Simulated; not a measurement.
Entries from a set of simulations; values are calculated unless marked as measured.

```cif
data_nb
_symmetry_space_group_name_H-M 'P 1'
_symmetry_Int_Tables_number 1
_cell_length_a 3.3000
_cell_length_b 3.3000
_cell_length_c 37.8000
_cell_angle_alpha 90.000
_cell_angle_beta 90.000
_cell_angle_gamma 90.000
_cell_volume 411.64
loop_
_atom_site_label
_atom_site_type_symbol
_atom_site_fract_x
_atom_site_fract_y
_atom_site_fract_z
_atom_site_occupancy
Nb1 Nb 0.00000 0.00000 0.24493 1
Nb2 Nb 0.50000 0.50000 0.28236 1
Nb3 Nb 0.00000 0.00000 0.32547 1
Nb4 Nb 0.50000 0.50000 0.36905 1
Nb5 Nb 0.00000 0.00000 0.41270 1
Nb6 Nb 0.50000 0.50000 0.45635 1
Nb7 Nb 0.00000 0.00000 0.50000 1
Nb8 Nb 0.50000 0.50000 0.54365 1
Nb9 Nb 0.00000 0.00000 0.58730 1
Nb10 Nb 0.50000 0.50000 0.63095 1
Nb11 Nb 0.00000 0.00000 0.67453 1
Nb12 Nb 0.50000 0.50000 0.71764 1
Nb13 Nb 0.00000 0.00000 0.75507 1
_calc_subject 'Surface bands of Nb(100), 13 layers'
_calc_method 'plane-wave DFT, PBEsol, built-in PAW (and 2 further levels or steps)'
_calc_program 'unnamed code'
_calc_settings_of_one_run 'cutoff 420 eV, 12×12×1 k-mesh, Fermi-Dirac occupations, smearing width 0.05 eV, surface Nb(100), 13 layers, PAW set soft 2'
_calc_cost '5 runs, 64 min in all on 4 threads of Arm Neoverse V1, shared host (the runs of this entry)'
_calc_notes 'The program’s warnings: xc potential rough in thin density. The in-plane lattice is held at a typed value, so part of the relaxation answers the strain against the functional’s own lattice constant. Image-potential states are missing at this level, since the potential falls off too fast in the vacuum.'
_calc_work_function '3.66 eV'
_calc_largest_split_over_2k_that_stays_linear_in_k '0.128 eV Å'
_calc_surface_weighted_level_nearest_the_fermi_level_at_the_zone_centre '0.0704 eV'
_calc_surface_weighted_level_nearest_the_fermi_level_at_m '-1.3 eV'
```

[Logs are printed without paths, hosts, clocks, repeated set-up lines and the standing remarks that a program may print on its own settings, such as how far it seeks lower states.]

[Hosts, paths, dates, database ids (printed as entryN), source tags and the programs' standing remarks are cut or masked in the printed files.]

[Maps of the electrostatic potential energy from the program leave out the sawtooth potential of an applied field or a dipole correction, so their vacuum need not be flat; planar profiles and work functions include it.]
